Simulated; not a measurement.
# Ge7F2 (fluorine-terminated (110) film, 7 layers): band gap by G0W0 on PBEsol

Aim: the quasiparticle gap of Ge7F2 (fluorine-terminated (110) film, 7 layers), starting from PBEsol.

Main program and level: unnamed code; PBEsol, then G0W0 on it, plane waves, PAW.

## 1. The structure

The cell holds 18 atoms: 14 Ge and 4 F. Its edges and angles: a = 4.001 Å, b = 5.658 Å, c = 56.700 Å, α = 90.0°, β = 90.0°, γ = 90.0°. It derives from Ge. Vacuum lies along c.

The start is a generated structure, not a measured one. The Coulomb interaction is cut off across the vacuum.

The logs state that the PAW files were generated under PBE.

## 2. Relaxing the structure

The structure is relaxed first.

This step: DFT, PBEsol, plane waves, PAW; PAW set soft_1.

Contents of input.yaml:

```yaml
crystal:
  lattice:
    - [4.000810168, 0.0, 0.0]
    - [0.0, 5.658, 0.0]
    - [0.0, 0.0, 56.7]
  atoms:
    - { symbol: Ge, position: [0.0, 0.0, 0.394158461] }
    - { symbol: Ge, position: [0.0, 0.75, 0.4294389738] }
    - { symbol: Ge, position: [0.5, 0.5, 0.4294389738] }
    - { symbol: Ge, position: [0.5, 0.25, 0.394158461] }
    - { symbol: Ge, position: [0.0, 0.0, 0.4647194873] }
    - { symbol: Ge, position: [0.0, 0.75, 0.5] }
    - { symbol: Ge, position: [0.5, 0.5, 0.5] }
    - { symbol: Ge, position: [0.5, 0.25, 0.4647194873] }
    - { symbol: Ge, position: [0.0, 0.0, 0.5352805127] }
    - { symbol: Ge, position: [0.0, 0.75, 0.5705610262] }
    - { symbol: Ge, position: [0.5, 0.5, 0.5705610262] }
    - { symbol: Ge, position: [0.5, 0.25, 0.5352805127] }
    - { symbol: Ge, position: [0.0, 0.0, 0.605841539] }
    - { symbol: Ge, position: [0.5, 0.25, 0.605841539] }
    - { symbol: F, position: [0.0, 0.827601046, 0.369829167] }
    - { symbol: F, position: [0.5, 0.422398954, 0.369829167] }
    - { symbol: F, position: [0.0, 0.827601046, 0.630170833] }
    - { symbol: F, position: [0.5, 0.422398954, 0.630170833] }
  periodic: [true, true, false]
kpoints:
  mp_grid: { grid: [6, 4, 1] }
hamiltonian:
  xc: pbesol
  pseudopotentials: { kind: paw, paw: { folder: soft_1 }, xc_functional: pbe }
scf:
  occupations: { method: fermi_dirac, width: 0.02 }
relax:
  f_tol: 0.02
  max_steps: 100
```

Launch:

```
> dft run input.yaml --threads 3 --pin off --max-ram 92160MiB --backend cuda --events-out ev --progress --plain --runs-dir out --devices 1 --max-vram 13GiB
```

Numbers of over 12 decimals in the logs are rounded to 6 here.

Log:

```text
GPUs: using 1 of 1 available (devices: 1).
Engine: dft, x86_64-unknown-linux-gnu
Pseudopotentials: kind: paw
Pseudopotential: Ge, paw, valence charge 14, recommended cutoff 420 eV (normal), soft_1/Ge.paw
Pseudopotential: F, paw, valence charge 7, recommended cutoff 420 eV (normal), soft_1/F.paw
Functional definition: PBEsol
  exchange = pbesol_x
  correlation = pbesol_c
device memory: the entry about to start is reckoned to put 8.0 GiB on a device that reports 40.6 GiB free (of which the cap on the GPU budget leaves the run 13.0 GiB)
GPU FFT provider: cuFFT
GPU libraries: cuBLAS 13.8.2, cuFFT 12.4.0, cuSOLVER 12.3.4
Crystal: 18 atoms, lattice volume = 1283.494 Å³
Basis set: ecut = 420 eV, 25263 PW (Γ), exchange–correlation on 54×80×768 points (8 copies of the dense FFT grid, shifted against one another)
Bands: 135, of which v1, the nominal top of the filled ones, is band 112 counted from 1 (111 counted from 0)
Symmetry: 8 space group operations
Space group: Pmma (ITA 51), of the structure as read, at distance tolerance 1.1e-4 Å
k-points: 12 of 24
Non-local potential: Ge, projectors of the file, l = 0: 2, l = 1: 2, l = 2: 3, l = 3: 1
Non-local potential: F, projectors of the file, l = 0: 2, l = 1: 2, l = 2: 1
PAW form: soft (Blöchl's): semilocal exchange-correlation on the pseudo side does not see the compensation charge
PAW frozen core: Ge, regenerated for the run's functional, and the local potential with it (the file was generated under x = pbe(κ = 0.804, μ = 0.219515), c = pbe(β = 0.066725))
PAW frozen core: F, regenerated for the run's functional, and the local potential with it (the file was generated under x = pbe(κ = 0.804, μ = 0.219515), c = pbe(β = 0.066725))
PAW one-centre angular grid: Ge, 590 points (default); XC on 64 Gauss nodes
PAW one-centre angular grid: F, 110 points (default); XC on 64 Gauss nodes
Initial density: superposition of atomic densities (neutral atoms: chi_scale 0, normalization atom)
Initial wavefunctions: pseudopotential atomic-orbital guess
GPU buffer pool allocated for 414720 grid points (all kernels)
GPU transforms: local potential and band sums: pruned to the plane-wave sphere, on 27×40×384
Functional: x = pbesol(κ = 0.804, μ = 0.123457), c = pbesol(β = 0.046)
SCF iter   1: F=—  HF=-62752.861114 eV  |F-HF|=—  |Δ(HF+E_count)|=         —  Δρ=3.22e-2  dr2=1.22e1  ethr=3.10e-3  ⟨swp⟩=8.8  Hψ=7721  notcnv=0  defer=87
preconditioner: auto → Resta (q_TF=auto, 2.040 Å⁻¹)  ε∞=1.5  [insulator: Δε(μ)=0.265 eV  Ē_g=21.825 eV  σ=0.020 eV  W_gap=1.00  n_scr=196 (ndim 8)  ℏωp=15.5 eV  f_vac=0.702  D(μ)=0.01/eV (n_scr^D=0)  ε∞_Penn≈1.5  vacuum switching on, ρ_ref=3.5e-2 e/Å³]
SCF iter   2: F=—  HF=-62751.117735 eV  |F-HF|=—  |Δ(HF+E_count)|=    1.74e0  Δρ=2.40e-2  dr2=7.86e0  ethr=3.10e-3  ⟨swp⟩=3.8  Hψ=2814  notcnv=0  defer=203
preconditioner: auto → LDOS  [insulator: Δε(μ)=0.109 eV  Ē_g=21.571 eV  σ=0.020 eV  W_gap=0.88  n_scr=196 (ndim 8)  ℏωp=15.5 eV  f_vac=0.705  D(μ)=0.79/eV (n_scr^D=6)  ε∞_Penn≈1.5  β→1.0]
SCF iter   3: F=—  HF=-62750.118338 eV  |F-HF|=—  |Δ(HF+E_count)|=   9.99e-1  Δρ=5.53e-3  dr2=1.13e0  ethr=3.10e-3  ⟨swp⟩=3.2  Hψ=2390  notcnv=0  defer=191
SCF iter   4: F=—  HF=-62750.132604 eV  |F-HF|=—  |Δ(HF+E_count)|=   1.43e-2  Δρ=3.82e-3  dr2=1.09e0  ethr=5.06e-4  ⟨swp⟩=3.8  Hψ=2532  notcnv=0  defer=201
SCF iter   5: F=—  HF=-62750.004236 eV  |F-HF|=—  |Δ(HF+E_count)|=   1.28e-1  Δρ=1.29e-3  dr2=1.44e-1  ethr=4.87e-4  ⟨swp⟩=3.2  Hψ=2233  notcnv=0  defer=188
SCF iter   6: F=—  HF=-62749.983360 eV  |F-HF|=—  |Δ(HF+E_count)|=   2.09e-2  Δρ=3.41e-4  dr2=9.21e-3  ethr=6.44e-5  ⟨swp⟩=3.8  Hψ=2211  notcnv=0  defer=189
SCF iter   7: F=—  HF=-62749.983305 eV  |F-HF|=—  |Δ(HF+E_count)|=   5.46e-5  Δρ=1.83e-4  dr2=3.45e-4  ethr=4.11e-6  ⟨swp⟩=2.2  Hψ=2102  notcnv=0  defer=189
SCF iter   8: F=—  HF=-62749.983379 eV  |F-HF|=—  |Δ(HF+E_count)|=   7.41e-5  Δρ=6.10e-5  dr2=3.49e-5  ethr=1.54e-7  ⟨swp⟩=3.0  Hψ=3130  notcnv=0  defer=189
SCF iter   9: F=-62749.983381 eV  HF=-62749.983382 eV  |F-HF|=1.28e-6  |Δ(HF+E_count)|=   2.44e-6  Δρ=1.05e-5  dr2=1.96e-6  ethr=4.46e-9  ⟨swp⟩=6.0  Hψ=6613  notcnv=0
SCF 1 converged in 9 iterations: F = -62749.983381 eV  dr2 = 1.96e-6
  greatest PAW one-centre occupation: 0.999 electrons in one spin orbital (limit 2), on the Ge atom at site 12 (counted from 0), in its partial waves of l = 2
relax step   1: F+E_penalty+E_count = -62749.98338057 eV  Δ(F+E_penalty+E_count) = +0.000e0 eV  max|allowed force component| = 1.310e0 eV/Å  Δτ_max = 0.0000 Å  (9 SCF iters, dr2 threshold 1.00e-5 eV, accepted)
[...]
relax step   2: F+E_penalty+E_count = -62750.11514474 eV  Δ(F+E_penalty+E_count) = -1.318e-1 eV  max|allowed force component| = 5.640e-1 eV/Å  Δτ_max = 0.1404 Å  (6 SCF iters, dr2 threshold 1.00e-4 eV, accepted)
[...]
relax step   3: F+E_penalty+E_count = -62750.13684346 eV  Δ(F+E_penalty+E_count) = -2.170e-2 eV  max|allowed force component| = 3.566e-1 eV/Å  Δτ_max = 0.1943 Å  (7 SCF iters, dr2 threshold 1.99e-5 eV, accepted)
[...]
relax step   4: F+E_penalty+E_count = -62750.16817330 eV  Δ(F+E_penalty+E_count) = -3.133e-2 eV  max|allowed force component| = 4.244e-2 eV/Å  Δτ_max = 0.0757 Å  (6 SCF iters, dr2 threshold 2.36e-5 eV, accepted)
[...]
relax step   5: F+E_penalty+E_count = -62750.16870541 eV  Δ(F+E_penalty+E_count) = -5.321e-4 eV  max|allowed force component| = 3.411e-3 eV/Å  Δτ_max = 0.0106 Å  (7 SCF iters, accepted)
SCF converged after 7 iterations
Free energy (F): -62750.168705 eV
Harris-Foulkes:  -62750.168705 eV  (|F-HF|=1.64e-8)
Internal energy: -62750.168703 eV  (E = F + TS)
E sigma→0 (E₀):  -62750.168704 eV
Entropy (-TS):   -0.000003 eV (-0.000 meV/atom)
Fermi energy:    -6.544591 eV
--- Per-component energies (eV) ---
  E_band       = -5563.416024
  E_kinetic    = 2084.859456
  E_local      = -1815990.431885  (includes V_loc(G=0)·N_el)
  E_nonlocal   = 3427.360844
  E_hartree    = 905298.131265
  E_xc         = -1294.567427
  E_vxc        = -1298.315215  (∫ρ·V_xc dr)
  E_paw        = -28411.101009  (= ΣΔE_a)
  E_vpaw       = -4383.160868  (= ΣTr[D̂ρ^β])
  E_aug_tail   = 0.003060  (compensation charges beyond the density's cutoff)
  E_ewald      = 872122.556095
  E_core_change = 13.020900  (= ΣΔE_core)
  E_smearing   = -0.000003  (= −TS)
  E_closure    = 0.000000  (closes the sum)
  Σ components = -62750.168705   (vs F -62750.168705, Δ=0.00e0)
--- Forces (eV/Å), atoms counted from 1 ---
  atom   1  Ge    -0.00000000     0.00301352    -0.00179389
  atom   2  Ge    -0.00000000    -0.00069638    -0.00042534
  atom   3  Ge     0.00000000     0.00069638    -0.00042534
  atom   4  Ge     0.00000000    -0.00301352    -0.00179389
  atom   5  Ge    -0.00000000     0.00029856    -0.00106139
  atom   6  Ge     0.00000000    -0.00034106     0.00000000
  atom   7  Ge    -0.00000000     0.00034106    -0.00000000
  atom   8  Ge     0.00000000    -0.00029856    -0.00106139
  atom   9  Ge    -0.00000000     0.00029856     0.00106139
  atom  10  Ge    -0.00000000    -0.00069638     0.00042534
  atom  11  Ge     0.00000000     0.00069638     0.00042534
  atom  12  Ge     0.00000000    -0.00029856     0.00106139
  atom  13  Ge    -0.00000000     0.00301352     0.00179389
  atom  14  Ge     0.00000000    -0.00301352     0.00179389
  atom  15  F     -0.00000000     0.00069070     0.00341053
  atom  16  F      0.00000000    -0.00069070     0.00341053
  atom  17  F     -0.00000000     0.00069070    -0.00341053
  atom  18  F      0.00000000    -0.00069070    -0.00341053
  max |Σ_I F_I| component: 1.73e-18 eV/Å
--- Relaxed structure (5 steps of the walk, 5 accepted, 0 SCFs on fresh bases) ---
  F+E_penalty+E_count = -62750.16870541 eV   max|allowed force component| = 3.411e-3 eV/Å
  cell:  # Å, volume = 1283.4943 Å³
    - [4.000810168, 0.0, 0.0]
    - [0.0, 5.658, 0.0]
    - [0.0, 0.0, 56.7]
  atoms:
    - { symbol: Ge, position: [0, 0.00339289, 0.394056] }
    - { symbol: Ge, position: [0, 0.750232, 0.429336] }
    - { symbol: Ge, position: [0.500000, 0.499768, 0.429336] }
    - { symbol: Ge, position: [0.500000, 0.246607, 0.394056] }
    - { symbol: Ge, position: [0, 9.715685654311393e-5, 0.464667] }
    - { symbol: Ge, position: [0, 0.750023, 0.5] }
    - { symbol: Ge, position: [0.500000, 0.499977, 0.5] }
    - { symbol: Ge, position: [0.500000, 0.249903, 0.464667] }
    - { symbol: Ge, position: [0, 9.715685654311393e-5, 0.535333] }
    - { symbol: Ge, position: [0, 0.750232, 0.570664] }
    - { symbol: Ge, position: [0.500000, 0.499768, 0.570664] }
    - { symbol: Ge, position: [0.500000, 0.249903, 0.535333] }
    - { symbol: Ge, position: [0, 0.00339289, 0.605944] }
    - { symbol: Ge, position: [0.500000, 0.246607, 0.605944] }
    - { symbol: F, position: [2.6566661983834523e-19, 0.817970, 0.369491] }
    - { symbol: F, position: [0.500000, 0.432030, 0.369491] }
    - { symbol: F, position: [-2.6566661983834523e-19, 0.817970, 0.630509] }
    - { symbol: F, position: [0.500000, 0.432030, 0.630509] }
```

Elapsed: 19 s, on 1 × NVIDIA H100 80GB HBM3 (shared by 6 runs) with 3 threads of AMD EPYC 7R13 (Zen 3), shared host; peak memory 1.2 GiB.

Step by step:

| step | energy less that of the first step (eV) | largest force component (eV/Å) |
| --- | --- | --- |
| 1 | 0.0000 | 1.3098 |
| 2 | -0.1318 | 0.5640 |
| 3 | -0.1535 | 0.3566 |
| 4 | -0.1848 | 0.0424 |
| 5 | -0.1853 | 0.0034 |

The run keeps the 8 symmetry operations that it works with, so distortions that break them were not tested.

The atoms that moved most (Å):

| atom | dx | dy | dz | length |
| --- | --- | --- | --- | --- |
| F15 | 0.000 | -0.054 | -0.019 | 0.058 |
| F17 | 0.000 | -0.054 | 0.019 | 0.058 |
| F16 | 0.000 | 0.054 | -0.019 | 0.058 |
| F18 | 0.000 | 0.054 | 0.019 | 0.058 |
| Ge13 | 0.000 | 0.019 | 0.006 | 0.020 |
| Ge14 | 0.000 | -0.019 | 0.006 | 0.020 |
| Ge1 | 0.000 | 0.019 | -0.006 | 0.020 |
| Ge4 | 0.000 | -0.019 | -0.006 | 0.020 |

The relaxed structure:

```cif
data_structure
_symmetry_space_group_name_H-M 'P 1'
_symmetry_Int_Tables_number 1
_cell_length_a 4.0008
_cell_length_b 5.6580
_cell_length_c 56.7000
_cell_angle_alpha 90.000
_cell_angle_beta 90.000
_cell_angle_gamma 90.000
_cell_volume 1283.49
loop_
_atom_site_label
_atom_site_type_symbol
_atom_site_fract_x
_atom_site_fract_y
_atom_site_fract_z
_atom_site_occupancy
Ge1 Ge 0.00000 0.00339 0.39406 1
Ge2 Ge 0.00000 0.75023 0.42934 1
Ge3 Ge 0.50000 0.49977 0.42934 1
Ge4 Ge 0.50000 0.24661 0.39406 1
Ge5 Ge 0.00000 0.00010 0.46467 1
Ge6 Ge 0.00000 0.75002 0.50000 1
Ge7 Ge 0.50000 0.49998 0.50000 1
Ge8 Ge 0.50000 0.24990 0.46467 1
Ge9 Ge 0.00000 0.00010 0.53533 1
Ge10 Ge 0.00000 0.75023 0.57066 1
Ge11 Ge 0.50000 0.49977 0.57066 1
Ge12 Ge 0.50000 0.24990 0.53533 1
Ge13 Ge 0.00000 0.00339 0.60594 1
Ge14 Ge 0.50000 0.24661 0.60594 1
F15 F 0.00000 0.81797 0.36949 1
F16 F 0.50000 0.43203 0.36949 1
F17 F 0.00000 0.81797 0.63051 1
F18 F 0.50000 0.43203 0.63051 1
```

(Continued in part 2 of 3.)

[Paths, hosts, dates, memory and timing lines, banners, echoed tables and standing remarks are left out of the program output.]

[Logs are printed without paths, hosts, clocks, repeated set-up lines and the standing remarks that a program may print on its own settings, such as how far it seeks lower states.]

[Runs of the session that timed out or met a known fault of the program may be left out.]

[Cells called generated may have been cut or substituted from an entry of the Crystallography Open Database or the Materials Project.]

[Hosts, paths, dates, database ids (printed as entryN), source tags and the programs' standing remarks are cut or masked in the printed files.]
